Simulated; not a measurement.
# The 1T-HgI2 bilayer (AA) under a gate, part 3 of 4

How does the 1T-HgI2 bilayer (AA) take up charge from its gate?

Plane-wave DFT, PBE-D3(BJ), built-in PAW.

So far. Step 7 (Gated layer, added electrons -3×10¹³ per cm², start …): Against the uncharged case this takes -2.33 V.

## (8) Gated layer, added electrons 10×10¹³ per cm²

The input, input.yaml:

```yaml
crystal:
  lattice:
    - [4.2867437553, 0.0, 0.0]
    - [-2.1433718776, 3.7124289916, 0.0]
    - [0.0, 0.0, 49.8622457107]
  atoms:
    - { symbol: I, position: [0.6666666667, 0.3333333333, 0.3970940281] }
    - { symbol: Hg, position: [0.0, 0.0, 0.4323760181] }
    - { symbol: I, position: [0.3333333333, 0.6666666667, 0.4675463546] }
    - { symbol: I, position: [0.6666666667, 0.3333333333, 0.5324536454] }
    - { symbol: Hg, position: [0.0, 0.0, 0.5676239819] }
    - { symbol: I, position: [0.3333333333, 0.6666666667, 0.6029059719] }
  periodic: [true, true, false]
  symmetry: { detect: true }
total_charge: -0.159142
kpoints:
  mp_grid: { grid: [48, 48, 1] }
  band_path:
    path: [[0, 0, 0], [0.5, 0, 0], [0.33333333, 0.33333333, 0], [0, 0, 0]]
    npoints: 16
hamiltonian:
  xc: pbe
  dispersion: d3bj
scf:
  occupations: { method: fermi_dirac, width: 0.02585 }
  convergence: { dr2_threshold: 1.0e-10 }
output:
  forces: true
  eigenvalues: true
  dos: { projected: true, e_range: [-3, 3], de: 0.01 }
  write_potential: true
  write_density: true
  volumetric_format: npy
  elf: true
external_charges:
  - { charge: 0, barrier: 10, axis: 3, height: 32.562, sigma: 0.25 }
  - { charge: 0.159142, axis: 3, height: 34.062, sigma: 0.33 }
```

Command:

```sh
dft run input.yaml --threads 4 --pin off --max-ram 12288MiB --backend cpu --events-out ev --progress --plain --runs-dir out
```

Numbers of over 12 decimals in the logs are rounded to 6 here.

The log of the run:

```text
[...]
Crystal: 6 atoms, lattice volume = 793.519 Å³
Basis set: ecut = 420 eV, 15461 PW (Γ), exchange–correlation on 60×60×720 points (8 copies of the dense FFT grid, shifted against one another)
Bands: 65, of which v1, the nominal top of the filled ones, is band 54 counted from 1 (53 counted from 0)
Symmetry: 6 space group operations
k-points: 217 of 2304 (time reversal used)
[...]
--- Band table (eV; the first three rows and the last of 217) ---
  k-point 0: bands = [... 50 lower, -3.4233, -3.4233, -3.1241, -3.1241, -1.7250, -0.9786, 0.9212, 1.2341, ... 7 higher]
  k-point 1: bands = [... 50 lower, -3.4388, -3.4251, -3.1400, -3.1254, -1.7062, -0.9736, 0.9401, 1.2532, ... 7 higher]
  k-point 2: bands = [... 50 lower, -3.4821, -3.4304, -3.1864, -3.1293, -1.6535, -0.9597, 0.9954, 1.3092, ... 7 higher]
  k-point 216: bands = [... 50 lower, -4.2914, -4.2062, -3.6384, -3.5976, -1.6644, -1.1339, 2.1658, 2.3116, ... 7 higher]
[key lines of the parts left out:]
SCF converged after 13 iterations
Free energy (F): -57681.832849 eV
Fermi energy:    -1.933290 eV
```

It took 8.8 min on 4 threads of Arm Neoverse V2, shared host; peak memory 6.3 GiB.

Running mean over a fixed 2.6 Å (it still follows the layers) of the planar mean; beyond a gate it holds the 10 eV model barrier. Electron's electrostatic potential energy less the Fermi level against z:

```
z (Å)  electron's electrostatic potential energy less the Fermi level (eV)
    4                                                                 4.90
    5                                                                 4.90
    6                                                                 4.90
    7                                                                 4.90
    8                                                                 4.90
    9                                                                 4.90
   10                                                                 4.90
   11                                                                 4.90
   12                                                                 4.90
   13                                                                 4.90
   14                                                                 4.90
   15                                                                 4.90
   16                                                                 4.89
   17                                                                 4.81
   18                                                                 3.63
   19                                                                 1.24
   20                                                                -1.64
   21                                                                -3.58
   22                                                                -3.67
   23                                                                -2.09
   24                                                                0.672
   25                                                                 1.38
   26                                                                0.279
   27                                                                -2.64
   28                                                                -3.94
   29                                                                -3.79
   30                                                                -1.69
   31                                                                0.593
   32                                                                 4.49
   33                                                                 7.56
   34                                                                 9.46
   35                                                                 9.06
   36                                                                 8.97
   37                                                                 8.97
   38                                                                 8.97
   39                                                                 8.97
   40                                                                 8.97
   41                                                                 8.97
   42                                                                 8.97
   43                                                                 8.97
   44                                                                 8.97
   45                                                                 8.97
   46                                                                 8.97
```

Against the uncharged case this takes +6.12 V.

## (9) Gated layer, added electrons -10×10¹³ per cm²

input.yaml, as its differences from that of step 8:

```diff
@@ -14,3 +14,3 @@
   symmetry: { detect: true }
-total_charge: -0.159142
+total_charge: 0.159142
 kpoints:
@@ -36,2 +36,2 @@
   - { charge: 0, barrier: 10, axis: 3, height: 32.562, sigma: 0.25 }
-  - { charge: 0.159142, axis: 3, height: 34.062, sigma: 0.33 }
+  - { charge: -0.159142, axis: 3, height: 34.062, sigma: 0.33 }
```

The log of the run:

```text
[...]
Crystal: 6 atoms, lattice volume = 793.519 Å³
Basis set: ecut = 420 eV, 15461 PW (Γ), exchange–correlation on 60×60×720 points (8 copies of the dense FFT grid, shifted against one another)
Bands: 65, of which v1, the nominal top of the filled ones, is band 54 counted from 1 (53 counted from 0)
Symmetry: 6 space group operations
k-points: 217 of 2304 (time reversal used)
[...]
--- Band table (eV; the first three rows and the last of 217) ---
  k-point 0: bands = [... 50 lower, -8.7942, -8.7942, -8.6042, -8.6042, -7.0418, -6.3495, -4.4108, -4.2180, ... 7 higher]
  k-point 1: bands = [... 50 lower, -8.8092, -8.7959, -8.6194, -8.6056, -7.0247, -6.3458, -4.3918, -4.1989, ... 7 higher]
  k-point 2: bands = [... 50 lower, -8.8520, -8.8007, -8.6639, -8.6095, -6.9765, -6.3360, -4.3365, -4.1433, ... 7 higher]
  k-point 216: bands = [... 50 lower, -9.5808, -9.5395, -9.0647, -8.9741, -7.0242, -6.5576, -3.0989, -3.0436, ... 7 higher]
[key lines of the parts left out:]
SCF converged after 16 iterations
Free energy (F): -57680.205746 eV
Fermi energy:    -8.668771 eV
```

Run time: 10 min. Hardware: 4 threads; peak memory 6.4 GiB.

The density of states has structure finer than the step of the table below, so its rows give means over 0.1 eV, whole bins alone (the curve runs from -3 to 1.99 eV). Peaks (eV: height): -2.04: 20.8, -0.70: 15.8, -0.65: 14.2, -0.44: 14.9, -0.32: 19.7, -0.23: 20.0, -0.13: 16.9.

The density of states by energy, zero at the Fermi level; means over each step:

| energy (eV) | density of states (states/eV a cell) |
| --- | --- |
| -2.9 | 2.01 |
| -2.8 | 3.80 |
| -2.7 | 4.10 |
| -2.6 | 3.79 |
| -2.5 | 4.70 |
| -2.4 | 3.27 |
| -2.3 | 4.01 |
| -2.2 | 4.51 |
| -2.1 | 6.48 |
| -2.0 | 8.70 |
| -1.9 | 5.61 |
| -1.8 | 6.17 |
| -1.7 | 7.06 |
| -1.6 | 7.13 |
| -1.5 | 9.98 |
| -1.4 | 7.49 |
| -1.3 | 5.42 |
| -1.2 | 4.55 |
| -1.1 | 4.28 |
| -1.0 | 5.71 |
| -0.9 | 5.54 |
| -0.8 | 8.58 |
| -0.7 | 12.3 |
| -0.6 | 6.20 |
| -0.5 | 4.97 |
| -0.4 | 12.7 |
| -0.3 | 12.7 |
| -0.2 | 11.9 |
| -0.1 | 7.70 |
| 0.0 | 2.45 |
| 0.1 | 0.207 |
| 0.2 | 0 |
| 0.3 | 0 |
| 0.4 | 0 |
| 0.5 | 0 |
| 0.6 | 0 |
| 0.7 | 0 |
| 0.8 | 0 |
| 0.9 | 0 |
| 1.0 | 0 |
| 1.1 | 0 |
| 1.2 | 0.00656 |
| 1.3 | 1.02 |
| 1.4 | 1.31 |
| 1.5 | 1.52 |
| 1.6 | 3.35 |
| 1.7 | 6.15 |
| 1.8 | 4.25 |
| 1.9 | 4.17 |

Against the uncharged case this takes -6.27 V.

## (10) The series together

This step: plane-wave DFT, PBE-D3(BJ), built-in PAW; charging by gates.

The potential behind each gate is read from every run and counted from the uncharged case.

Voltage on the gate against the layer's Fermi level, from the uncharged case. The gate voltage by added electrons:

```csv
added electrons (10¹³ per cm²),gate voltage (V)
-10.00,-6.27
-3.00,-2.33
-1.00,-1.18
0.00,0
1.00,1.18
3.00,2.33
10.00,6.12
```

Charge step over voltage step between neighbouring densities. Total capacitance against added electrons:

| added electrons (10¹³ per cm²) | total capacitance (µF/cm²) |
| --- | --- |
| -6.50 | 2.84 |
| -2.00 | 2.80 |
| -0.50 | 1.36 |
| 0.50 | 1.35 |
| 2.00 | 2.80 |
| 6.50 | 2.96 |

Work function of the face away from the gate. The work function of the far face by added electrons:

```csv
added electrons (1e13 /cm²),work function of the far face (eV)
-10.00,5.97
-3.00,5.97
-1.00,5.97
0.00,5.40
1.00,4.84
3.00,4.85
10.00,4.90
```

By hand: 10¹³ electrons per cm² are 0.001 e/Å², which by Gauss's law end a field of 0.181 V/Å. At 10×10¹³ holes per cm² the field towards a gate is 1.810 V/Å, which over the 4 Å from the outer atoms would drop 7.24 V; the run needs 6.27 V.

## (11) Relaxing the charged layer, added electrons -10×10¹³ per cm²

This step: plane-wave DFT, PBE-D3(BJ), built-in PAW.

The charged layer is pulled towards the gate and its bonds change, so the atoms are relaxed with one height held.

input.yaml, the sections that differ from step 9:

```yaml
kpoints:
  mp_grid: { grid: [18, 18, 1] }
scf:
  occupations: { method: fermi_dirac, width: 0.05 }
  convergence: { dr2_threshold: 1.0e-09 }
relax:
  f_tol: 0.003
  max_steps: 50
  constraints: [{ site: 3, fix: z }]
output:
  write_potential: true
  write_density: true
  volumetric_format: npy
# crystal, total_charge, hamiltonian, external_charges: as in step 9
```

The log of the run:

```text
[...]
Crystal: 6 atoms, lattice volume = 793.519 Å³
Basis set: ecut = 420 eV, 15461 PW (Γ), exchange–correlation on 60×60×720 points (8 copies of the dense FFT grid, shifted against one another)
Bands: 65, of which v1, the nominal top of the filled ones, is band 54 counted from 1 (53 counted from 0)
Symmetry: 6 space group operations
k-points: 37 of 324 (time reversal used)
[...]
SCF iter  14: F=-57680.213323 eV  HF=-57680.213323 eV  |F-HF|=5.66e-9  |Δ(HF+E_count)|=  4.66e-10  Δρ=6.23e-8  dr2=2.58e-11  ethr=1.00e-12  ⟨swp⟩=10.9  Hψ=15000  notcnv=0
SCF 1 converged in 14 iterations: F = -57680.213323 eV  dr2 = 2.58e-11
[...]
relax step   1: F+E_penalty+E_count = -57680.21332261 eV  Δ(F+E_penalty+E_count) = +0.000e0 eV  max|allowed force component| = 2.372e-1 eV/Å  Δτ_max = 0.0000 Å  (14 SCF iters, accepted)
[...]
SCF iter  10: F=-57680.219811 eV  HF=-57680.219811 eV  |F-HF|=1.11e-9  |Δ(HF+E_count)|=   2.21e-9  Δρ=1.05e-7  dr2=9.98e-11  ethr=1.00e-12  ⟨swp⟩=12.6  Hψ=16834  notcnv=0
SCF 2 converged in 10 iterations: F = -57680.219811 eV  dr2 = 9.98e-11
relax step   2: F+E_penalty+E_count = -57680.21981085 eV  Δ(F+E_penalty+E_count) = -6.488e-3 eV  max|allowed force component| = 7.912e-2 eV/Å  Δτ_max = 0.0350 Å  (10 SCF iters, accepted)
SCF iter   1: F=—  HF=-57680.221495 eV  |F-HF|=—  |Δ(HF+E_count)|=         —  Δρ=5.40e-4  dr2=4.86e-3  ethr=6.83e-5  ⟨swp⟩=6.4  Hψ=5378  notcnv=0  defer=205
[...]
SCF iter  10: F=-57680.220483 eV  HF=-57680.220483 eV  |F-HF|=9.90e-10  |Δ(HF+E_count)|=   4.46e-9  Δρ=6.77e-8  dr2=1.36e-10  ethr=1.00e-12  ⟨swp⟩=13.3  Hψ=17657  notcnv=0
SCF 3 converged in 10 iterations: F = -57680.220483 eV  dr2 = 1.36e-10
relax step   3: F+E_penalty+E_count = -57680.22048322 eV  Δ(F+E_penalty+E_count) = -6.724e-4 eV  max|allowed force component| = 2.520e-2 eV/Å  Δτ_max = 0.0303 Å  (10 SCF iters, accepted)
[...]
relax step   4: F+E_penalty+E_count = -57680.22063022 eV  Δ(F+E_penalty+E_count) = -1.470e-4 eV  max|allowed force component| = 1.557e-2 eV/Å  Δτ_max = 0.0146 Å  (9 SCF iters, accepted)
SCF iter   1: F=—  HF=-57680.221041 eV  |F-HF|=—  |Δ(HF+E_count)|=         —  Δρ=5.17e-5  dr2=4.92e-5  ethr=9.41e-8  ⟨swp⟩=4.4  Hψ=5667  notcnv=0  defer=205
[...]
SCF iter   7: F=-57680.220664 eV  HF=-57680.220664 eV  |F-HF|=5.06e-9  |Δ(HF+E_count)|=   5.89e-9  Δρ=2.66e-7  dr2=7.25e-10  ethr=1.00e-12  ⟨swp⟩=11.5  Hψ=20218  notcnv=0
SCF 5 converged in 7 iterations: F = -57680.220664 eV  dr2 = 7.25e-10
relax step   5: F+E_penalty+E_count = -57680.22066369 eV  Δ(F+E_penalty+E_count) = -3.346e-5 eV  max|allowed force component| = 9.256e-4 eV/Å  Δτ_max = 0.0040 Å  (7 SCF iters, accepted)
[...]
the band table was solved once a step of the walk had ended and its energy, with any forces and stress, was formed, with the checks that follow a solve (19413 applications of the Hamiltonian). They found nothing against the state; the energy, forces and stress were not computed again (output.eigenvalues in the input reference)
[...]
SCF converged after 7 iterations
Free energy (F): -57680.220664 eV
[...]
Internal energy: -57680.199766 eV  (E = F + TS)
E sigma→0 (E₀):  -57680.210215 eV
Entropy (-TS):   -0.020897 eV (-3.483 meV/atom)
Fermi energy:    -8.603644 eV
[...]
--- Forces (eV/Å), atoms and charges each counted from 1 ---
  atom   1  I      0.00000000     0.00000000     0.00043199
  atom   2  Hg     0.00000000    -0.00000000     0.00006419
  atom   3  I      0.00000000    -0.00000000    -0.00055485
  atom   4  I      0.00000000     0.00000000    -0.00849709
  atom   5  Hg    -0.00000000    -0.00000000     0.00092558
  atom   6  I     -0.00000000    -0.00000000    -0.00064885
  external charge   1     0.00000000     0.00000000     0.15226819
  external charge   2     0.00000000     0.00000000    -0.14399302
  max |Σ_I F_I| component, the external charges' with the atoms': 3.86e-6 eV/Å
--- Band table (eV; the first three rows and the last of 37) ---
  k-point 0: bands = [... 50 lower, -8.7743, -8.7743, -8.5756, -8.5756, -7.0057, -6.3104, -4.3829, -4.1718, ... 7 higher]
  k-point 1: bands = [... 50 lower, -8.8704, -8.7860, -8.6806, -8.5840, -6.8955, -6.2871, -4.2537, -4.0431, ... 7 higher]
  k-point 2: bands = [... 50 lower, -9.0416, -8.9048, -8.8171, -8.6056, -6.6747, -6.2593, -3.9448, -3.7274, ... 7 higher]
  k-point 36: bands = [... 50 lower, -9.5530, -9.5344, -8.9927, -8.9575, -6.9960, -6.5093, -3.0410, -3.0219, ... 7 higher]
--- Relaxed structure (5 steps of the walk, 5 accepted, 0 SCFs on fresh bases) ---
  F+E_penalty+E_count = -57680.22066369 eV   max|allowed force component| = 9.256e-4 eV/Å
  cell:  # Å, volume = 793.5193 Å³
    - [4.286744, -2.8867487173978342e-11, 0.0]
    - [-2.143372, 3.712429, 0.0]
    - [0.0, 0.0, 49.8622457107]
  atoms:
    - { symbol: I, position: [0.666667, 0.333333, 0.397653] }
    - { symbol: Hg, position: [-1.444193990506559e-19, 0, 0.433048] }
    - { symbol: I, position: [0.333333, 0.666667, 0.468131] }
    - { symbol: I, position: [0.666667, 0.333333, 0.532454] }
    - { symbol: Hg, position: [-5.045277864725702e-19, 0, 0.568779] }
    - { symbol: I, position: [0.333333, 0.666667, 0.602806] }
```

Run time: 4 min. Hardware: 4 threads; peak memory 2.1 GiB; 16 min of CPU time.

The steps of the relaxation:

| step | energy less that of the first step (eV) | largest force component (eV/Å) |
| --- | --- | --- |
| 1 | 0.0000 | 0.2372 |
| 2 | -0.0065 | 0.0791 |
| 3 | -0.0072 | 0.0252 |
| 4 | -0.0073 | 0.0156 |
| 5 | -0.0073 | 0.0009 |

The run keeps the 6 symmetry operations that it works with, so distortions that break them were not tested.

The atoms that moved most (Å):

```csv
atom,dx,dy,dz,length
Hg5,0.000,0.000,0.058,0.058
Hg2,0.000,0.000,0.034,0.034
I3,0.000,0.000,0.029,0.029
I1,0.000,0.000,0.028,0.028
```

Final coordinates:

```xyz
6
Lattice="4.2867 0.0000 0.0000 -2.1434 3.7124 0.0000 0.0000 0.0000 49.8622" Properties=species:S:1:pos:R:3
I     2.1434    1.2375   19.8279
Hg    0.0000    0.0000   21.5928
I     0.0000    2.4750   23.3421
I     2.1434    1.2375   26.5493
Hg    0.0000    0.0000   28.3606
I     0.0000    2.4750   30.0573
```

This step gave:

* energy at zero smearing: -57680.2102 eV
* potential beyond the upper barrier and gate, less the barrier, from the Fermi level: 11.27 eV

The relaxation took 5 steps and lowered the energy by 0.0073 eV; the largest force on the free atoms ends at 9.3e-4 eV/Å.

[end of part 3 of 4]

[Logs are printed without paths, hosts, clocks, repeated set-up lines and the standing remarks that a program may print on its own settings, such as how far it seeks lower states.]

[Hosts, paths, dates, database ids (printed as entryN), source tags and the programs' standing remarks are cut or masked in the printed files.]

[Maps of the electrostatic potential energy from the program leave out the sawtooth potential of an applied field or a dipole correction, so their vacuum need not be flat; planar profiles and work functions include it.]
